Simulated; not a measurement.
# (AlN)3(GaN)1 [0001] superlattice, started as wurtzite: phonons and vibrational spectra, part 2 of 2

How does (AlN)3(GaN)1 [0001] superlattice, started as wurtzite vibrate, and is this structure a minimum?

DFT PBE, scalar-relativistic, plane waves, PAW.

So far. Step 4 (Tight relaxation): The largest force component left is 0.52 meV/Å and the pressure is 0.002 GPa, within the tolerances set. The cell now holds 10.92 Å³/atom. The relaxed cell has a = 3.151, c = 10.162 Å (conventional setting).

The structure was built from a prototype and need not be the compound's stable phase.

**5. Linear response at the zone centre**

The zone centre is the only wavevector solved here; it holds the modes that light can see, as far as symmetry allows. The response to a homogeneous field gives the Born charges and the dielectric tensor, and its change with displacement the Raman tensors.

Contents of input.yaml:

```yaml
crystal:
  lattice:
    - [3.1511867418, 0.0, 0.0]
    - [-1.5755933709, 2.7290077705, 0.0]
    - [0.0, 0.0, 10.1623678819]
  atoms:
    - { symbol: Al, position: [0.3333333333, 0.6666666667, 0.0022211471] }
    - { symbol: Al, position: [0.6666666667, 0.3333333333, 0.2486772886] }
    - { symbol: Al, position: [0.3333333333, 0.6666666667, 0.4947522604] }
    - { symbol: Ga, position: [0.6666666667, 0.3333333333, 0.7494346491] }
    - { symbol: "N", position: [0.3333333333, 0.6666666667, 0.1903905155] }
    - { symbol: "N", position: [0.6666666667, 0.3333333333, 0.4367249121] }
    - { symbol: "N", position: [0.3333333333, 0.6666666667, 0.6828385317] }
    - { symbol: "N", position: [0.6666666667, 0.3333333333, 0.9449606955] }
kpoints:
  mp_grid: { grid: [9, 9, 2] }
hamiltonian:
  xc: pbe
scf:
  occupations: { method: fixed }
output:
  eigenvalues: true
phonons:
  method: dfpt
  dielectric: true
  rigid_motions: translations
  raman: true
```

Launch:

```sh
$ dft run input.yaml --threads 8 --pin off --max-ram 14336MiB --backend cpu --events-out ev --progress --plain --runs-dir out
```

Numbers of over 12 decimals in the logs are rounded to 6 here.

Output:

```text
[...]
Crystal: 8 atoms, lattice volume = 87.392 Å³
Basis set: ecut = 420 eV, 1677 PW (Γ), exchange–correlation on 48×48×144 points (8 copies of the dense FFT grid, shifted against one another)
Bands: 29, of which v1, the nominal top of the filled ones, is band 21 counted from 1 (20 counted from 0)
Symmetry: 6 space group operations
k-points: 50 of 162 (irreducible under 2 space group operations, time reversal used)
[...]
SCF iter   1: F=—  HF=-6940.630546 eV  |F-HF|=—  |Δ(HF+E_count)|=         —  Δρ=1.44e-3  dr2=5.56e-3  ethr=1.77e-3  ⟨swp⟩=4.5  Hψ=5688  notcnv=0  defer=279
[...]
SCF iter  10: F=-6940.629888 eV  HF=-6940.629888 eV  |F-HF|=3.18e-11  |Δ(HF+E_count)|=  1.66e-10  Δρ=2.69e-7  dr2=5.94e-11  ethr=1.00e-12  ⟨swp⟩=12.9  Hψ=9095  notcnv=0
SCF 1 converged in 10 iterations: F = -6940.629888 eV  dr2 = 5.94e-11
[...]
NSCF: frozen V_eff on 4 k-points
DFPT response loops at Γ: preconditioner auto → Resta (q_TF=auto, 2.415 Å⁻¹)  ε∞=4.4 (no band partly filled); β = 1.00, the filter's whole step (`scf.mixing.beta` (0.50) is not read by the response loops at its default; to damp them type it under 1.00, their step now; it binds the ground state too); Broyden in place of MSR1
── the response to a field inside a basis, on 12×12×4 k-points: an SCF that follows is theirs, and a resumed run solves both again ──
Bands: 22, of which v1, the nominal top of the filled ones, is band 21 counted from 1 (20 counted from 0)
k-points: 156
[...]
Eigensolver: Dense (156 Hₖ)
SCF iter   1: F=—  HF=-6940.592178 eV  |F-HF|=—  |Δ(HF+E_count)|=         —  Δρ=3.50e-4  dr2=3.05e-5  ethr=1.00e-1
[...]
SCF iter   8: F=-6940.592194 eV  HF=-6940.592194 eV  |F-HF|=1.09e-11  |Δ(HF+E_count)|=  4.18e-11  Δρ=1.33e-7  dr2=1.48e-11  ethr=1.00e-12
SCF 1 converged in 8 iterations: F = -6940.592194 eV  dr2 = 1.48e-11
[...]
WARN: field response: ε∞ stands inside a basis, on 12×12×4 points; the force constants stand on the 9×9×2 k-mesh, whose period is 11.51 times the interband length at k = (0.0000, 0.0000, 0.0000), direct gap 3.167 eV, under 14: take them and everything formed from them as unconverged, and compare with a denser kpoints.mp_grid
SCF converged after 10 iterations
Free energy (F): -6940.629888 eV
[...]
Internal energy: -6940.629888 eV  (E = F + TS)
E sigma→0 (E₀):  -6940.629888 eV
Fermi energy:    7.718798 eV
[...]
--- Band table (eV; the first three rows and the last of 50) ---
  k-point 0: bands = [... 17 lower, 7.0550, 7.5456, 7.7188, 7.7188, 10.8860, 12.9520, 13.4774, 13.7517, ... 4 higher]
  k-point 1: bands = [... 17 lower, 7.1182, 7.1182, 7.7099, 7.7099, 11.6166, 12.2505, 13.4594, 13.8665, ... 4 higher]
  k-point 2: bands = [... 17 lower, 6.9467, 6.9585, 7.4821, 7.5848, 11.6118, 13.4789, 13.8652, 14.2729, ... 4 higher]
  k-point 49: bands = [... 17 lower, 5.7003, 5.7863, 6.6684, 6.7719, 13.6307, 13.9580, 14.0713, 14.3250, ... 4 higher]
--- Phonons (Γ-DFPT): 16 representative perturbations + reference, on 50 of 162 k-points (Σ response iterations 55) ---
  k mesh reduced under 2 symmetry operations, with k and −k counted as one. Each operation leaves every solved perturbation unchanged. A smaller set is not considered because the run solves the response to a homogeneous field
  ASR residual: 6.515e-4 → 0.000e0 eV/Å²; symmetrization residual: 3.511e-4 eV/Å²
  ASR residual per site (eV/Å²): 6.46e-4 4.13e-4 3.56e-4 6.92e-5 3.50e-4 6.52e-4 1.37e-4 3.86e-4
  Γ frequencies (cm⁻¹): 0.00 0.00 0.00 130.86 130.86 165.81 165.81 219.87 219.87 272.05 335.33 480.00 558.93 558.93 581.05 620.22 620.22 626.93 626.93 633.72 633.72 691.57 760.79 793.09
  ε∞ (high-frequency dielectric tensor):
        4.794326     0.000000     0.000000
        0.000000     4.794326     0.000000
        0.000000     0.000000     4.987764
  ε⁰ (static dielectric tensor: ions relaxed, cell fixed):
        8.785405    -0.000000     0.000000
       -0.000000     8.785405    -0.000000
        0.000000    -0.000000    10.220604
  ε⁰ − ε∞ (ionic part):
        3.991080    -0.000000     0.000000
       -0.000000     3.991080    -0.000000
        0.000000    -0.000000     5.232841
  softest optical mode at Γ: 130.86 cm⁻¹; the repairs (sum rule, projections) moved no ω² at Γ by more than (13.28 cm⁻¹)²
  Born effective charges Z* (e; rows j = field, columns β = displacement):
    site 0:
         2.52848    0.00000    0.00000
         0.00000    2.52848   -0.00000
         0.00000   -0.00000    2.56737
    site 1:
         2.53073    0.00000    0.00000
         0.00000    2.53073    0.00000
         0.00000    0.00000    2.83478
    site 2:
         2.51004    0.00000    0.00000
         0.00000    2.51004   -0.00000
         0.00000   -0.00000    2.95656
    site 3:
         2.63024    0.00000    0.00000
        -0.00000    2.63024    0.00000
         0.00000    0.00000    2.46302
    site 4:
        -2.54026    0.00000   -0.00000
         0.00000   -2.54026    0.00000
        -0.00000    0.00000   -2.82288
    site 5:
        -2.53238    0.00000   -0.00000
        -0.00000   -2.53238   -0.00000
        -0.00000   -0.00000   -2.80931
    site 6:
        -2.65062    0.00000   -0.00000
         0.00000   -2.65062   -0.00000
        -0.00000   -0.00000   -2.57473
    site 7:
        -2.47623   -0.00000   -0.00000
         0.00000   -2.47623   -0.00000
        -0.00000   -0.00000   -2.61481
  Z* charge neutrality: 6.649e-3 e pre-enforcement
  solved inside a basis spanned on kpoints, on 12×12×4 k-points transformed towards the longest dipole: ε∞ is read to err by 1.9e-2, Z* by 1.6e-2 e (field_mesh: kpoints solves on kpoints); Z* is corrected for what the basis lacks
  Raman tensors (in the event stream and the table raman_tensors.tsv): an entry may err by 8.4e-2 Å², one of the second-order susceptibility by 7.2e-2 pm/V (basis, points and sum rule); their sum over the sites missed zero by 5.287e-4 Å² ahead of its enforcement
  optical modes at Γ without the LO–TO term, one row a degenerate level:
      ω (cm⁻¹)  modes    IR ((D/Å)²/amu)  static Raman (Å⁴/amu)  depolarisation
        130.86      2             0.0196                 0.9304           0.750
        165.81      2             0.0000                 0.3008           0.750
        219.87      2             0.0135                 0.7251           0.750
        272.05      1             0.3020                 1.5772           0.671
        335.33      1             0.3902                 5.3133           0.102
        480.00      1             3.8705                 5.9882           0.724
        558.93      2            25.6290                24.1379           0.750
        581.05      1            61.6867                43.0590           0.742
        620.22      2             0.1409                32.0192           0.750
        626.93      2            23.9962                10.3524           0.750
        633.72      2            73.1648                14.2262           0.750
        691.57      1             1.0020                 3.9670           0.034
        760.79      1             3.0387                 2.5924           0.164
        793.09      1             0.0034                 5.4451           0.175
  optical modes at Γ + LO–TO along q̂ = [1.0000, 0.0000, 0.0000]:
      ω (cm⁻¹)  modes    IR ((D/Å)²/amu)  static Raman (Å⁴/amu)  depolarisation
        130.86      1             0.0098                 0.4652           0.750
        130.97      1             0.0028                 0.4865           0.750
        165.81      1             0.0000                 0.1504           0.750
        165.81      1             0.0000                 0.1503           0.750
        219.87      1             0.0067                 0.3626           0.750
        219.91      1             0.0018                 0.3759           0.750
        272.05      1             0.3020                 1.5772           0.671
        335.33      1             0.3902                 5.3133           0.102
        480.00      1             3.8705                 5.9882           0.724
        558.93      1            12.8145                12.0690           0.750
        571.94      1             0.5630                10.0153           0.750
        581.05      1            61.6867                43.0590           0.742
        620.22      1             0.0705                16.0096           0.750
        620.24      1             0.0002                16.3587           0.750
        626.93      1            11.9981                 5.1762           0.750
        628.60      1             0.0107                 2.5978           0.750
        633.72      1            36.5824                 7.1131           0.750
        691.57      1             1.0020                 3.9670           0.034
        760.79      1             3.0387                 2.5924           0.164
        793.09      1             0.0034                 5.4451           0.175
        835.28      1            60.9035                15.0773           0.750
  optical modes at Γ + LO–TO along q̂ = [0.0000, 1.0000, 0.0000]:
      ω (cm⁻¹)  modes    IR ((D/Å)²/amu)  static Raman (Å⁴/amu)  depolarisation
        130.86      1             0.0098                 0.4652           0.750
        130.97      1             0.0028                 0.4865           0.750
        165.81      1             0.0000                 0.1504           0.750
        165.81      1             0.0000                 0.1503           0.750
        219.87      1             0.0067                 0.3626           0.750
[...]
optical modes at Γ + LO–TO along q̂ = [0.0000, 0.0000, 1.0000]:
      ω (cm⁻¹)  modes    IR ((D/Å)²/amu)  static Raman (Å⁴/amu)  depolarisation
[...]
219.87      2             0.0135                 0.7251           0.750
        273.20      1             0.0541                 0.9930           0.556
        336.46      1             0.0616                 4.4371           0.055
        484.92      1             0.2356                 1.5790           0.565
        558.93      2            25.6290                24.1379           0.750
        620.22      2             0.1409                32.0192           0.750
        626.93      2            23.9962                10.3524           0.750
        633.72      2            73.1648                14.2262           0.750
        688.50      1             0.7020                 7.0971           0.326
        742.62      1             7.3909                 7.9263           0.381
        793.07      1             0.0194                 5.8542           0.200
        840.84      1            61.8300                28.4641           0.730
```

Elapsed: 3.5 min, on 8 threads of Intel Xeon Platinum 8488C (Sapphire Rapids), shared host; peak memory 3.5 GiB; 25 min of CPU time.

This step gave:

```
sum-rule residual before enforcement                    : 6.52e-4 eV/Å²
miss of the charge sum rule                             : 0.006649 e
estimated error of the dielectric tensor                : 0.01894
estimated error of the Born charges                     : 0.01565 e
point group                                             : 3m
highest optical mode at the zone centre (no LO-TO term) : 793.1 cm⁻¹
lowest optical zone-centre mode                         : 130.9 cm⁻¹
mean high-frequency dielectric constant                 : 4.859
largest Born charge (third of the trace)                : 2.659 e
mean static dielectric constant                         : 9.264
top of the zone-centre spectrum with the field          : 840.8 cm⁻¹
```

Without the LO-TO term. Patterns of degenerate modes are one choice out of their space. The modes at Γ (shares of kinetic energy by element, %):

```tsv
mode	frequency (cm⁻¹)	symmetry	Al %	Ga %	N %
1	0.0	acoustic	39	34	27
2	0.0	acoustic	39	34	27
3	0.0	acoustic	39	34	27
4	130.9	E	30	48	22
5	130.9	E	30	48	22
6	165.8	E	68	0	32
7	165.8	E	68	0	32
8	219.9	E	68	4	29
9	219.9	E	68	4	29
10	272.1	A1	30	51	19
11	335.3	A1	69	0	31
12	480.0	A1	70	12	18
13	558.9	E	0	14	86
14	558.9	E	0	14	86
15	581.0	A1	39	1	60
16	620.2	E	30	0	70
17	620.2	E	30	0	70
18	626.9	E	32	0	68
19	626.9	E	32	0	68
20	633.7	E	33	0	67
21	633.7	E	33	0	67
22	691.6	A1	1	0	99
23	760.8	A1	21	3	76
24	793.1	A1	30	0	70
```

Displacements in mode 5 (130.9 cm⁻¹), the largest set to 1:
```
Al1 -0.62 -0.19  0.00
Al2 -1.00 -0.30  0.00
Al3 -0.30 -0.09  0.00
Ga4  0.96  0.29  0.00
N5  -0.98 -0.29  0.00
N6  -0.38 -0.11  0.00
N7   0.81  0.24  0.00
N8  -0.52 -0.15  0.00
```

Displacements in mode 9 (219.9 cm⁻¹), the largest set to 1:
```
Al1 -0.61 -0.39  0.00
Al2  1.00  0.64  0.00
Al3 -0.79 -0.51  0.00
Ga4  0.21  0.13  0.00
N5   0.91  0.58  0.00
N6  -0.66 -0.42  0.00
N7   0.09  0.06  0.00
N8  -0.60 -0.39  0.00
```

Optical modes at the zone centre, without and with the macroscopic field of the longitudinal modes; each column is sorted by frequency, so a row need not hold one and the same mode. Modes with and without the field, by row:

```tsv
rank among optical modes	no field (cm⁻¹)	q along (1, 0, 0) (cm⁻¹)	q along (0, 0, 1) (cm⁻¹)
1	130.9	130.9	130.9
2	130.9	131	130.9
3	165.8	165.8	165.8
4	165.8	165.8	165.8
5	219.9	219.9	219.9
6	219.9	219.9	219.9
7	272.1	272.1	273.2
8	335.3	335.3	336.5
9	480	480	484.9
10	558.9	558.9	558.9
11	558.9	571.9	558.9
12	581	581	620.2
13	620.2	620.2	620.2
14	620.2	620.2	626.9
15	626.9	626.9	626.9
16	626.9	628.6	633.7
17	633.7	633.7	633.7
18	633.7	691.6	688.5
19	691.6	760.8	742.6
20	760.8	793.1	793.1
21	793.1	835.3	840.8
```

Born charge (rows field, columns displacement) (e), principal values of the symmetric part by kind of site:

```tsv
atom	atoms with these values	low	middle	high	mean
Al1	1	2.53	2.53	2.57	2.54
Al2	1	2.53	2.53	2.83	2.63
Al3	1	2.51	2.51	2.96	2.66
Ga4	1	2.46	2.63	2.63	2.57
N5	2	-2.82	-2.54	-2.54	-2.63
N7	1	-2.65	-2.65	-2.57	-2.63
N8	1	-2.61	-2.48	-2.48	-2.52
```

In full for N5:

```
-2.54  0.00  0.00
 0.00 -2.54  0.00
 0.00  0.00 -2.82
```

High-frequency dielectric tensor:

```
4.79 0.00 0.00
0.00 4.79 0.00
0.00 0.00 4.99
```

Static dielectric tensor (ions relaxed, fixed cell):

```
 8.79  0.00  0.00
 0.00  8.79  0.00
 0.00  0.00 10.22
```

Transverse modes. Lines of the infrared spectrum (strongest = 100):

```tsv
position (cm⁻¹)	label	relative intensity
131	E	0.0
166	E	0.0
220	E	0.0
272	A1	0.4
335	A1	0.5
480	A1	5.3
559	E	35
581	A1	84
620	E	0.2
627	E	33
634	E	100
692	A1	1.4
761	A1	4.2
793	A1	0.0
```

Activity x (w_L - w)^4 (n + 1)/w, 532 nm, 300 K; modes without the macroscopic field alone. Raman lines, with heights relative to the strongest:

```tsv
position (cm⁻¹)	label	relative intensity
131	E	21
166	E	4.6
220	E	6.9
272	A1	11
335	A1	26
480	A1	18
559	E	59
581	A1	100
620	E	68
627	E	22
634	E	30
692	A1	7.3
761	A1	4.3
793	A1	8.5
```

Static second-order susceptibility (pm/V), twice the coefficient d of second-harmonic generation. Second order susceptibility, by row:

```tsv
field along	xx	yy	zz	yz	xz	xy
x	0	0	0	0	-1.06	1.62
y	1.62	-1.62	0	-1.06	0	0
z	-1.06	-1.06	-4.57	0	0	0
```

Before it was imposed, the acoustic sum rule was missed by 6.5e-4 eV/Å² and the charge sum rule by 0.0066 e. Small misses are needed for a sound result but don't prove that mesh and cutoff are converged. The lowest optical mode is real, 131 cm⁻¹.

The log warns of the k mesh: “the force constants stand on the 9×9×2 k-mesh, whose period is 11.51 times the interband length at k = (0.0000, 0.0000, 0.0000), direct gap 3.167 eV, under 14: take them and everything formed from them as unconverged”.

**6. Another isotope, element Ga, natural mass 69.723 amu**

An isotope changes the mass and not the force constants, so no new electronic calculation is needed; the shifts show which modes move this element.

The same force constants with the mass of Ga changed from 69.723 to 70.925 u (phonopy, no LO-TO term). Both lists are sorted by frequency; levels can cross, so a row need not hold one and the same mode. Modes under 3 cm⁻¹ are left out. Isotope shifts, by row:

```tsv
q	rank	natural mass (cm⁻¹)	changed mass (cm⁻¹)
0 0 0	4	130.9	130.3
0 0 0	5	130.9	130.3
0 0 0	6	165.8	165.8
0 0 0	7	165.8	165.8
0 0 0	8	219.9	219.8
0 0 0	9	219.9	219.8
0 0 0	10	272.1	270.9
0 0 0	11	335.3	335.3
0 0 0	12	480	479.5
0 0 0	13	558.9	558.3
0 0 0	14	558.9	558.3
0 0 0	15	581	581
0 0 0	16	620.2	620.2
0 0 0	17	620.2	620.2
0 0 0	18	626.9	626.9
0 0 0	19	626.9	626.9
0 0 0	20	633.7	633.7
0 0 0	21	633.7	633.7
0 0 0	22	691.6	691.6
0 0 0	23	760.8	760.6
0 0 0	24	793.1	793.1
```

A mode of this element alone would shift by -0.85 %. The highest zone-centre frequency without the field goes from 793.1 to 793.1 cm⁻¹ (-0.0 %). The product of the frequency ratios over all optical modes at Γ is 0.983; the product rule, (m/m′)^(3k/2) (M′/M)^(3/2) with k = 1 such atoms and M the mass of the cell, gives 0.983.

**7. Another isotope, element N, natural mass 14.007 amu**

The same for N, from 14.01 to 15.00 u.

A mode of this element alone would shift by -3.37 %. The highest zone-centre frequency without the field goes from 793.1 to 774.5 cm⁻¹ (-2.3 %). The product of the frequency ratios over all optical modes at Γ is 0.682; the product rule, (m/m′)^(3k/2) (M′/M)^(3/2) with k = 4 such atoms and M the mass of the cell, gives 0.682.

**8. Outcome**

| Item | Value |
| --- | --- |
| space group after relaxation (within 0.01 Å) | P3m1 |
| volume per atom | 10.9 Å³ |
| gap on the k-mesh | 3.17 eV |
| highest optical mode at the zone centre (no LO-TO term) | 793 cm⁻¹ |
| top of the zone-centre spectrum with the field | 841 cm⁻¹ |
| lowest optical zone-centre mode | 131 cm⁻¹ |
| mean high-frequency dielectric constant | 4.86 |
| mean static dielectric constant | 9.26 |
| largest Born charge (third of the trace) | 2.66 e |
| imaginary modes at Γ (the only wavevector solved) | none |

In words: The structure is stable against zone-centre distortions, since no mode there is imaginary; runs at other wavevectors are not part of this account. Without the field, the optical modes at Γ span 131 to 793 cm⁻¹. The dispersion is not part of this account. The highest mode in this list at Γ, 793.1 cm⁻¹, is mostly motion of N (70 % of the kinetic energy). With the macroscopic field of the longitudinal modes the top of the zone-centre spectrum lies at 841 cm⁻¹, against 793 cm⁻¹ without it. Lattice motion raises the mean dielectric constant from 4.859 to 9.264. The strongest infrared line is at 634 cm⁻¹. Averaged over orientations, the strongest Raman line at 532 nm and 300 K is at 581 cm⁻¹, among the modes without the field; their longitudinal partners can be Raman active too. With the field response the log warns that the k mesh is coarse for the force constants too, so the frequencies may not be converged. The starting cell was built on a prototype and not taken from a measurement, so the phase need not exist. These are harmonic frequencies at zero temperature: anharmonic shifts, linewidths and thermal expansion are left out.

[Logs are printed without paths, hosts, clocks, repeated set-up lines and the standing remarks that a program may print on its own settings, such as how far it seeks lower states.]

[Hosts, paths, dates, database ids (printed as entryN), source tags and the programs' standing remarks are cut or masked in the printed files.]
